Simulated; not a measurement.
# A breaking trace: C4, between Ag (111) faces with pyramids, part 2 of 5

Wanted: the geometry, energy and conductance at each step of a pull.

DFT PBE, plane waves, PAW; relaxation of a junction, electrodes held but for their tips (the session's first sound run).

So far. Step 2 (Relaxing the junction, displacement 0 Å): The largest force component on a free atom ends at 0.021 eV/Å, under the limit of 0.05. The apex atoms end 7.97 Å apart, and their nearest bridge atoms lie at 2.06 Å (Ag–C) and 2.06 Å (Ag–C).

## (3) Transmission between the leads, displacement 0 Å

This step: DFT PBE, plane waves, PAW; transmission of a junction between electrodes.

The cell is now read as a scatterer between two semi-infinite leads, named by two sites one period apart. The scattering states in its self-consistent potential are matched to the leads' states at each energy. A mesh across the current samples the surface zone of the faces.

The input, input.yaml:

```yaml
crystal:
  lattice:
    - [8.8034794258, 0.0, 0.0]
    - [4.4017397129, 7.6240368244, 0.0]
    - [0.0, 0.0, 29.2575920478]
  atoms:
    - { symbol: Ag, position: [0.722222222, 0.722222222, 2.0e-10] }
    - { symbol: Ag, position: [0.722222222, 0.055555556, 2.0e-10] }
    - { symbol: Ag, position: [0.722222222, 0.388888889, 2.0e-10] }
    - { symbol: Ag, position: [0.055555556, 0.722222222, 2.0e-10] }
    - { symbol: Ag, position: [0.0555555557, 0.0555555557, 2.0e-10] }
    - { symbol: Ag, position: [0.0555555557, 0.3888888887, 2.0e-10] }
    - { symbol: Ag, position: [0.388888889, 0.722222222, 2.0e-10] }
    - { symbol: Ag, position: [0.3888888887, 0.0555555557, 2.0e-10] }
    - { symbol: Ag, position: [0.388888889, 0.388888889, 2.0e-10] }
    - { symbol: Ag, position: [0.8333333333, 0.8333333333, 0.0818933977] }
    - { symbol: Ag, position: [0.833333333, 0.166666667, 0.0818933977] }
    - { symbol: Ag, position: [0.833333333, 0.5, 0.0818933977] }
    - { symbol: Ag, position: [0.166666667, 0.833333333, 0.0818933977] }
    - { symbol: Ag, position: [0.1666666667, 0.1666666667, 0.0818933977] }
    - { symbol: Ag, position: [0.166666667, 0.5, 0.0818933977] }
    - { symbol: Ag, position: [0.5, 0.833333333, 0.0818933977] }
    - { symbol: Ag, position: [0.5, 0.166666667, 0.0818933977] }
    - { symbol: Ag, position: [0.5, 0.5, 0.0818933977] }
    - { symbol: Ag, position: [0.9444444443, 0.9444444443, 0.1637867952] }
    - { symbol: Ag, position: [0.944444444, 0.277777778, 0.1637867952] }
    - { symbol: Ag, position: [0.9444444443, 0.6111111113, 0.1637867952] }
    - { symbol: Ag, position: [0.277777778, 0.944444444, 0.1637867952] }
    - { symbol: Ag, position: [0.277777778, 0.277777778, 0.1637867952] }
    - { symbol: Ag, position: [0.277777778, 0.611111111, 0.1637867952] }
    - { symbol: Ag, position: [0.6111111113, 0.9444444443, 0.1637867952] }
    - { symbol: Ag, position: [0.611111111, 0.277777778, 0.1637867952] }
    - { symbol: Ag, position: [0.611111111, 0.611111111, 0.1637867952] }
    - { symbol: Ag, position: [0.3922342177, 0.3922342177, 0.24259235] }
    - { symbol: Ag, position: [0.7155315645, 0.3922342177, 0.24259235] }
    - { symbol: Ag, position: [0.3922342177, 0.7155315645, 0.24259235] }
    - { symbol: Ag, position: [0.5, 0.5, 0.322901025] }
    - { symbol: C, position: [0.5, 0.5, 0.393142407] }
    - { symbol: C, position: [0.5, 0.5, 0.4358922963] }
    - { symbol: C, position: [0.5, 0.5, 0.482214306] }
    - { symbol: C, position: [0.5, 0.5, 0.5249641954] }
    - { symbol: Ag, position: [0.5, 0.5, 0.5952055773] }
    - { symbol: Ag, position: [0.6077657823, 0.6077657823, 0.6755142524] }
    - { symbol: Ag, position: [0.2844684355, 0.6077657823, 0.6755142524] }
    - { symbol: Ag, position: [0.6077657823, 0.2844684355, 0.6755142524] }
    - { symbol: Ag, position: [0.388888889, 0.388888889, 0.7543198072] }
    - { symbol: Ag, position: [0.388888889, 0.722222222, 0.7543198072] }
    - { symbol: Ag, position: [0.3888888887, 0.0555555557, 0.7543198072] }
    - { symbol: Ag, position: [0.722222222, 0.388888889, 0.7543198072] }
    - { symbol: Ag, position: [0.722222222, 0.722222222, 0.7543198072] }
    - { symbol: Ag, position: [0.722222222, 0.055555556, 0.7543198072] }
    - { symbol: Ag, position: [0.0555555557, 0.3888888887, 0.7543198072] }
    - { symbol: Ag, position: [0.055555556, 0.722222222, 0.7543198072] }
    - { symbol: Ag, position: [0.0555555557, 0.0555555557, 0.7543198072] }
    - { symbol: Ag, position: [0.5, 0.5, 0.8362132047] }
    - { symbol: Ag, position: [0.5, 0.833333333, 0.8362132047] }
    - { symbol: Ag, position: [0.5, 0.166666667, 0.8362132047] }
    - { symbol: Ag, position: [0.833333333, 0.5, 0.8362132047] }
    - { symbol: Ag, position: [0.8333333333, 0.8333333333, 0.8362132047] }
    - { symbol: Ag, position: [0.833333333, 0.166666667, 0.8362132047] }
    - { symbol: Ag, position: [0.166666667, 0.5, 0.8362132047] }
    - { symbol: Ag, position: [0.166666667, 0.833333333, 0.8362132047] }
    - { symbol: Ag, position: [0.1666666667, 0.1666666667, 0.8362132047] }
    - { symbol: Ag, position: [0.611111111, 0.611111111, 0.9181066022] }
    - { symbol: Ag, position: [0.6111111113, 0.9444444443, 0.9181066022] }
    - { symbol: Ag, position: [0.611111111, 0.277777778, 0.9181066022] }
    - { symbol: Ag, position: [0.9444444443, 0.6111111113, 0.9181066022] }
    - { symbol: Ag, position: [0.9444444443, 0.9444444443, 0.9181066022] }
    - { symbol: Ag, position: [0.944444444, 0.277777778, 0.9181066022] }
    - { symbol: Ag, position: [0.277777778, 0.611111111, 0.9181066022] }
    - { symbol: Ag, position: [0.277777778, 0.944444444, 0.9181066022] }
    - { symbol: Ag, position: [0.277777778, 0.277777778, 0.9181066022] }
kpoints:
  mp_grid: { grid: [4, 4, 1] }
scf:
  occupations: { method: fermi_dirac, width: 0.1 }
hamiltonian:
  xc: pbe
output:
  transmission:
    leads: [[57, 0]]
    e_range: [-0.42, 0.42]
    de: 0.035
    kmesh: [4, 4]
  write_potential: true
  write_density: true
  volumetric_format: npy
```

Started as:

```
> dft run input.yaml --threads 16 --pin off --max-ram 61440MiB --backend cuda --events-out ev --progress --plain --runs-dir out --max-vram 78GiB
```

Numbers of over 12 decimals in the logs are rounded to 6 here.

The log of the run:

```text
[...]
Crystal: 66 atoms, lattice volume = 1963.713 Å³
Basis set: ecut = 420 eV, 38335 PW (Γ)
Bands: 717, of which v1, the nominal top of the filled ones, is band 597 counted from 1 (596 counted from 0)
Symmetry: 12 space group operations
[...]
k-points: 4 of 16
[...]
SCF iter   1: F=—  HF=-471603.287020 eV  |F-HF|=—  |Δ(HF+E_count)|=         —  Δρ=4.31e-3  dr2=3.50e0  ethr=1.77e-3  ⟨swp⟩=5.0  Hψ=9948  notcnv=0  defer=337
[...]
SCF iter   6: F=—  HF=-471602.710820 eV  |F-HF|=—  |Δ(HF+E_count)|=   4.74e-3  Δρ=1.37e-3  dr2=4.02e-1  ethr=4.77e-5  ⟨swp⟩=2.0  Hψ=4016  notcnv=0  defer=343
[...]
SCF iter  12: F=—  HF=-471602.679188 eV  |F-HF|=—  |Δ(HF+E_count)|=   2.35e-5  Δρ=1.76e-6  dr2=4.03e-7  ethr=2.42e-8  ⟨swp⟩=1.2  Hψ=2523  notcnv=0  defer=344
[...]
SCF iter  14: F=-471602.700007 eV  HF=-471602.700007 eV  |F-HF|=2.53e-8  |Δ(HF+E_count)|=   5.01e-9  Δρ=4.91e-7  dr2=2.38e-8  ethr=8.38e-12  ⟨swp⟩=2.0  Hψ=4865  notcnv=0
SCF 1 converged in 14 iterations: F = -471602.700007 eV  dr2 = 2.38e-8
[...]
transmission: 22 of 148 steps passed
transmission: 39 of 148 steps passed
[...]
transmission: 148 of 148 steps passed
[...]
SCF converged after 14 iterations
[...]
--- Transmission ---
  basis      : 583 plane waves across, 37 finite elements along
  points     : 4, standing for a mesh of 4 x 4
  on the GPU : 4 of these points
  filling    : by the input's occupations and mesh, since the crystals that have channels conduct as metals do. If one of these is a semiconductor, that mesh has misplaced its level
  energies   : 25 from -0.420000 to 0.420000 eV about the Fermi level, 0.035000 eV apart; the leads are filled to 0.000000 eV, and channels, transmission and decay are at 0.000000 eV
  crystal 0  : Ag9, at the sites [57, 0], period 2.3960 Å, over 14.38 Å; its Hamiltonian steps by up to 34.3 meV: too much for a lead, lay more layers or, if its atoms are ordered, name the step of that order
    offset         : up to 0.0000 Å between an atom of the period and one for which it stands
    filled         : 5.9 meV over the level at which it is neutral
    channels       : 7.687500e0 a spin
    conductance    : 8.8666e14 S/m² at 300 K; may be off by some 0.2 % by where its bands' edges are placed, 11.3 % from the k-mesh, 0.0 % from the distance to neutral
  junction   : crystal 0 to crystal 0, -0.50 to 26.36 Å
    transmission   : 2.278555e-2 a spin
    conductance    : 2.7886e12 S/m² at 300 K (2.7122e12 on every other point, 2.7741e12 on every other energy)
    error estimate : 0.5 % from the energy spacing and 14.0 % from band edges of the leads and from resonances (wavevectors taken as independent; lower de), 4.3 % from the k-mesh, 45.8 % from the steps of its leads' Hamiltonians or their offsets (lay more layers), 2.5 % from the distance to neutral
    resistance     : 3.5748e-1 Ω µm² beyond half of each lead's own
```

Run time: 52 s. Hardware: 1 × NVIDIA GB200 with 16 threads of Arm Neoverse V2, shared host; peak memory 6.1 GiB; 6.5 min of CPU time.

In the SCF lines HF is the Harris–Foulkes energy and dr2 the Hartree energy of the density residual, in eV; the loop may stop once dr2 is under the threshold and the program's other checks hold. Hψ counts applications of the Hamiltonian.

This step gave:

```
energy at zero smearing                                      : -471602.3249 eV
transmission at the energy nearest the Fermi level, one spin : 0.02279
step of the lead's Hamiltonian                               : 34.3 meV
conductance of the junction                                  : 0.02416 G₀
conductance of the bulk lead, a 3×3 cell, mean over the mesh : 7.681 G₀
channels of the bulk lead, one spin, mean over the mesh      : 7.688
```

The transmission, one spin by energy, zero at the Fermi level:

```
energy (eV)  transmission, one spin
     -0.420                  0.0430
     -0.385                  0.0870
     -0.350                   0.234
     -0.315                    1.08
     -0.280                    1.25
     -0.245                   0.321
     -0.210                   0.139
     -0.175                  0.0805
     -0.140                  0.0542
     -0.105                  0.0401
     -0.070                  0.0319
     -0.035                  0.0265
      0.000                  0.0228
      0.035                  0.0204
      0.070                  0.0193
      0.105                  0.0189
      0.140                  0.0176
      0.175                  0.0161
      0.210                  0.0149
      0.245                  0.0143
      0.315                  0.0113
      0.350                  0.0101
      0.385                  0.0115
      0.420                  0.0119
```

The open channels of the lead, one spin by energy, zero at the Fermi level:

```
energy (eV)  open channels of the lead, one spin
     -0.420                                 6.81
     -0.385                                 6.81
     -0.350                                 7.19
     -0.315                                 7.56
     -0.280                                 7.56
     -0.245                                 7.69
     -0.210                                 7.69
     -0.175                                 7.69
     -0.140                                 7.69
     -0.105                                 7.69
     -0.070                                 7.69
     -0.035                                 7.69
      0.000                                 7.69
      0.035                                 7.69
      0.070                                 7.69
      0.105                                 7.69
      0.140                                 7.69
      0.175                                 7.69
      0.210                                 7.69
      0.245                                 7.69
      0.280                                 7.31
      0.315                                 7.31
      0.350                                 7.31
      0.385                                 7.31
      0.420                                 7.31
```

The planar mean of the electrostatic potential energy, less the Fermi level oscillates, so the rows of the table below give means over windows of 1 Å about each position, cut where the curve ends. Its maxima inside the range that stand out by 2 % of the span (Å: eV): 1.2: 1.09, 3.7: 1.01, 6.1: 2.08, 8.3: 3.71, 10.8: 5.26, 12.1: 5.40, 13.3: 5.35, 14.6: 5.35, 16.1: 5.27, 18.4: 3.78, 20.8: 2.09, 23.3: 1.07, 25.7: 0.989, 27.9: 0.865. Its minima: 2.5: -11.9, 4.7: -11.7, 7.0: -1.03, 9.2: 3.10, 11.6: 4.51, 12.9: 4.64, 14.0: 4.60, 15.4: 4.48, 17.6: 3.07, 19.9: -0.958, 22.1: -12.0, 24.4: -12.0, 26.9: -12.0.

The planar mean of the electrostatic potential energy, less the Fermi level by z; means over each step:

z (Å), planar mean of the electrostatic potential energy, less the Fermi level (eV) and a bar from the least value:
```
        0      -10.0 
        1       -1.7 #################
        2       -7.8 #####
        3       -5.5 #########
        4       -3.3 #############
        5       -9.3 ##
        6        0.5 #####################
        7       -0.4 ###################
        8        2.4 #########################
        9        3.4 ###########################
       10        4.0 ############################
       11        4.9 ##############################
       12        5.0 ##############################
       13        5.0 ##############################
       14        4.9 ##############################
       15        5.0 ##############################
       16        5.0 ##############################
       17        3.8 ############################
       18        3.4 ###########################
       19        1.9 ########################
       20       -0.3 ####################
       21       -0.2 ####################
       22      -10.1 
       23       -2.0 ################
       24       -7.1 ######
       25       -6.3 ########
       26       -2.7 ###############
       27       -9.8 #
       28       -1.0 ##################
       29       -7.4 #####
```

By hand: the program gives 2.7886 × 10^12 S/m² over the cell's cross-section of 67.12 Å² = 6.712 × 10^-19 m², so one cell conducts 1.872 × 10^-6 S. Divided by G0 = 2e²/h = 7.748 × 10^-5 S this is 0.0242 G0, a resistance of 534 kΩ.

The conductance is 0.0242 G₀. The lead's Hamiltonian steps by 34.3 meV, which the program calls too much for a lead. The largest term of the program's error estimate is 46 %, from the steps of its leads' Hamiltonians or their offsets.

## (4) Relaxation of the scattering region, displacement 0.4 Å

This step: DFT PBE, plane waves, PAW; relaxation of a junction, electrodes held but for their tips.

The electrodes are moved to a displacement of 0.4 Å, starting from the last relaxed geometry, with the added length put in thirds behind each tip atom and into one gap between the tips; the free atoms then relax.

The cell differs from the one that the last finished run ended in (c 29.258 → 29.658 Å).

The input, input.yaml:

```yaml
crystal:
  lattice:
    - [8.8034794258, 0.0, 0.0]
    - [4.4017397129, 7.6240368244, 0.0]
    - [0.0, 0.0, 29.6575920478]
  atoms:
    - { symbol: Ag, position: [0.722222222, 0.722222222, 0.0] }
    - { symbol: Ag, position: [0.722222222, 0.055555556, 0.0] }
    - { symbol: Ag, position: [0.722222222, 0.388888889, 0.0] }
    - { symbol: Ag, position: [0.055555556, 0.722222222, 0.0] }
    - { symbol: Ag, position: [0.055555556, 0.055555556, 0.0] }
    - { symbol: Ag, position: [0.055555556, 0.388888889, 0.0] }
    - { symbol: Ag, position: [0.388888889, 0.722222222, 0.0] }
    - { symbol: Ag, position: [0.388888889, 0.055555556, 0.0] }
    - { symbol: Ag, position: [0.388888889, 0.388888889, 0.0] }
    - { symbol: Ag, position: [0.833333333, 0.833333333, 0.080788879] }
    - { symbol: Ag, position: [0.833333333, 0.166666667, 0.080788879] }
    - { symbol: Ag, position: [0.833333333, 0.5, 0.080788879] }
    - { symbol: Ag, position: [0.166666667, 0.833333333, 0.080788879] }
    - { symbol: Ag, position: [0.166666667, 0.166666667, 0.080788879] }
    - { symbol: Ag, position: [0.166666667, 0.5, 0.080788879] }
    - { symbol: Ag, position: [0.5, 0.833333333, 0.080788879] }
    - { symbol: Ag, position: [0.5, 0.166666667, 0.080788879] }
    - { symbol: Ag, position: [0.5, 0.5, 0.080788879] }
    - { symbol: Ag, position: [0.944444444, 0.944444444, 0.161577758] }
    - { symbol: Ag, position: [0.944444444, 0.277777778, 0.161577758] }
    - { symbol: Ag, position: [0.944444444, 0.611111111, 0.161577758] }
    - { symbol: Ag, position: [0.277777778, 0.944444444, 0.161577758] }
    - { symbol: Ag, position: [0.277777778, 0.277777778, 0.161577758] }
    - { symbol: Ag, position: [0.277777778, 0.611111111, 0.161577758] }
    - { symbol: Ag, position: [0.611111111, 0.944444444, 0.161577758] }
    - { symbol: Ag, position: [0.611111111, 0.277777778, 0.161577758] }
    - { symbol: Ag, position: [0.611111111, 0.611111111, 0.161577758] }
    - { symbol: Ag, position: [0.392234218, 0.392234218, 0.239320441] }
    - { symbol: Ag, position: [0.715531565, 0.392234218, 0.239320441] }
    - { symbol: Ag, position: [0.392234218, 0.715531565, 0.239320441] }
    - { symbol: Ag, position: [0.5, 0.5, 0.323041728] }
    - { symbol: C, position: [0.5, 0.5, 0.392335746] }
    - { symbol: C, position: [0.5, 0.5, 0.434509056] }
    - { symbol: C, position: [0.5, 0.5, 0.484702065] }
    - { symbol: C, position: [0.5, 0.5, 0.526875375] }
    - { symbol: Ag, position: [0.5, 0.5, 0.596169392] }
    - { symbol: Ag, position: [0.607765782, 0.607765782, 0.67989068] }
    - { symbol: Ag, position: [0.284468435, 0.607765782, 0.67989068] }
    - { symbol: Ag, position: [0.607765782, 0.284468435, 0.67989068] }
    - { symbol: Ag, position: [0.388888889, 0.388888889, 0.757633363] }
    - { symbol: Ag, position: [0.388888889, 0.722222222, 0.757633363] }
    - { symbol: Ag, position: [0.388888889, 0.055555556, 0.757633363] }
    - { symbol: Ag, position: [0.722222222, 0.388888889, 0.757633363] }
    - { symbol: Ag, position: [0.722222222, 0.722222222, 0.757633363] }
    - { symbol: Ag, position: [0.722222222, 0.055555556, 0.757633363] }
    - { symbol: Ag, position: [0.055555556, 0.388888889, 0.757633363] }
    - { symbol: Ag, position: [0.055555556, 0.722222222, 0.757633363] }
    - { symbol: Ag, position: [0.055555556, 0.055555556, 0.757633363] }
    - { symbol: Ag, position: [0.5, 0.5, 0.838422242] }
    - { symbol: Ag, position: [0.5, 0.833333333, 0.838422242] }
    - { symbol: Ag, position: [0.5, 0.166666667, 0.838422242] }
    - { symbol: Ag, position: [0.833333333, 0.5, 0.838422242] }
    - { symbol: Ag, position: [0.833333333, 0.833333333, 0.838422242] }
    - { symbol: Ag, position: [0.833333333, 0.166666667, 0.838422242] }
    - { symbol: Ag, position: [0.166666667, 0.5, 0.838422242] }
    - { symbol: Ag, position: [0.166666667, 0.833333333, 0.838422242] }
    - { symbol: Ag, position: [0.166666667, 0.166666667, 0.838422242] }
    - { symbol: Ag, position: [0.611111111, 0.611111111, 0.919211121] }
    - { symbol: Ag, position: [0.611111111, 0.944444444, 0.919211121] }
    - { symbol: Ag, position: [0.611111111, 0.277777778, 0.919211121] }
    - { symbol: Ag, position: [0.944444444, 0.611111111, 0.919211121] }
    - { symbol: Ag, position: [0.944444444, 0.944444444, 0.919211121] }
    - { symbol: Ag, position: [0.944444444, 0.277777778, 0.919211121] }
    - { symbol: Ag, position: [0.277777778, 0.611111111, 0.919211121] }
    - { symbol: Ag, position: [0.277777778, 0.944444444, 0.919211121] }
    - { symbol: Ag, position: [0.277777778, 0.277777778, 0.919211121] }
kpoints:
  mp_grid: { grid: [2, 2, 1] }
scf:
  occupations: { method: fermi_dirac, width: 0.1 }
hamiltonian:
  xc: pbe
relax:
  constraints:
    - { sites: [0, 1, 2, 3, 4, 5, 6, 7, 8, 9, 10, 11, 12, 13, 14, 15, 16, 17, 18, 19, 20, 21, 22, 23, 24, 25, 26, 39, 40, 41, 42, 43, 44, 45, 46, 47, 48, 49, 50, 51, 52, 53, 54, 55, 56, 57, 58, 59, 60, 61, 62, 63, 64, 65] }
  f_tol: 0.05
  max_steps: 45
```

The log of the run:

```text
[...]
Crystal: 66 atoms, lattice volume = 1990.560 Å³
Basis set: ecut = 420 eV, 38937 PW (Γ), exchange–correlation on 120×120×400 points (8 copies of the dense FFT grid, shifted against one another)
Bands: 717, of which v1, the nominal top of the filled ones, is band 597 counted from 1 (596 counted from 0)
Symmetry: 12 space group operations
[...]
k-points: 2 of 4
[...]
- { symbol: Ag, position: [0.166666667, 0.833333, 0.080789] }
[...]
- { symbol: C, position: [0.5, 0.500000, 0.394354] }
    - { symbol: C, position: [0.5, 0.500000, 0.436645] }
    - { symbol: C, position: [0.5, 0.500000, 0.482566] }
    - { symbol: C, position: [0.5, 0.500000, 0.524857] }
[...]
- { symbol: Ag, position: [0.944444, 0.277777778, 0.919211] }
    - { symbol: Ag, position: [0.277778, 0.611111111, 0.919211] }
    - { symbol: Ag, position: [0.277777778, 0.944444444, 0.919211] }
    - { symbol: Ag, position: [0.277778, 0.277777778, 0.919211] }
[key lines of the parts left out:]
SCF converged after 5 iterations
```

It took 5.1 s on 1 × NVIDIA GB200 with 16 threads; peak memory 1.7 GiB; 13 s of CPU time.

The steps of the relaxation:

```
step  energy less that of the first step (eV)  largest force component (eV/Å)
   1                                   0.0000                          3.6698
   2                                  -0.2573                          1.9987
   3                                  -0.2971                          0.8733
   4                                  -0.3030                          0.0347
   5                                  -0.3030                          0.0491
```

The run keeps the 12 symmetry operations that it works with, so distortions that break them were not tested.

The atoms that moved most (Å):

```
atom      dx      dy      dz  length
 C34   0.000   0.000  -0.063   0.063
 C33   0.000   0.000   0.063   0.063
 C35   0.000   0.000  -0.060   0.060
 C32   0.000   0.000   0.060   0.060
Ag39   0.000   0.015  -0.036   0.039
Ag38   0.013  -0.007  -0.036   0.039
Ag30   0.000  -0.015   0.036   0.039
Ag29  -0.013   0.007   0.036   0.039
```

By hand: the energy changes by +0.2592 eV over 0.40 Å, a mean force of 0.648 eV/Å × 1.602 = 1.04 nN, on the relaxations' thin mesh.

The largest force component on a free atom ends at 0.049 eV/Å, under the limit of 0.05. The apex atoms end 8.04 Å apart, and their nearest bridge atoms lie at 2.09 Å (Ag–C) and 2.09 Å (Ag–C).

(Continued in part 3 of 5.)

[Logs are printed without paths, hosts, clocks, repeated set-up lines and the standing remarks that a program may print on its own settings, such as how far it seeks lower states.]

[Hosts, paths, dates, database ids (printed as entryN), source tags and the programs' standing remarks are cut or masked in the printed files.]
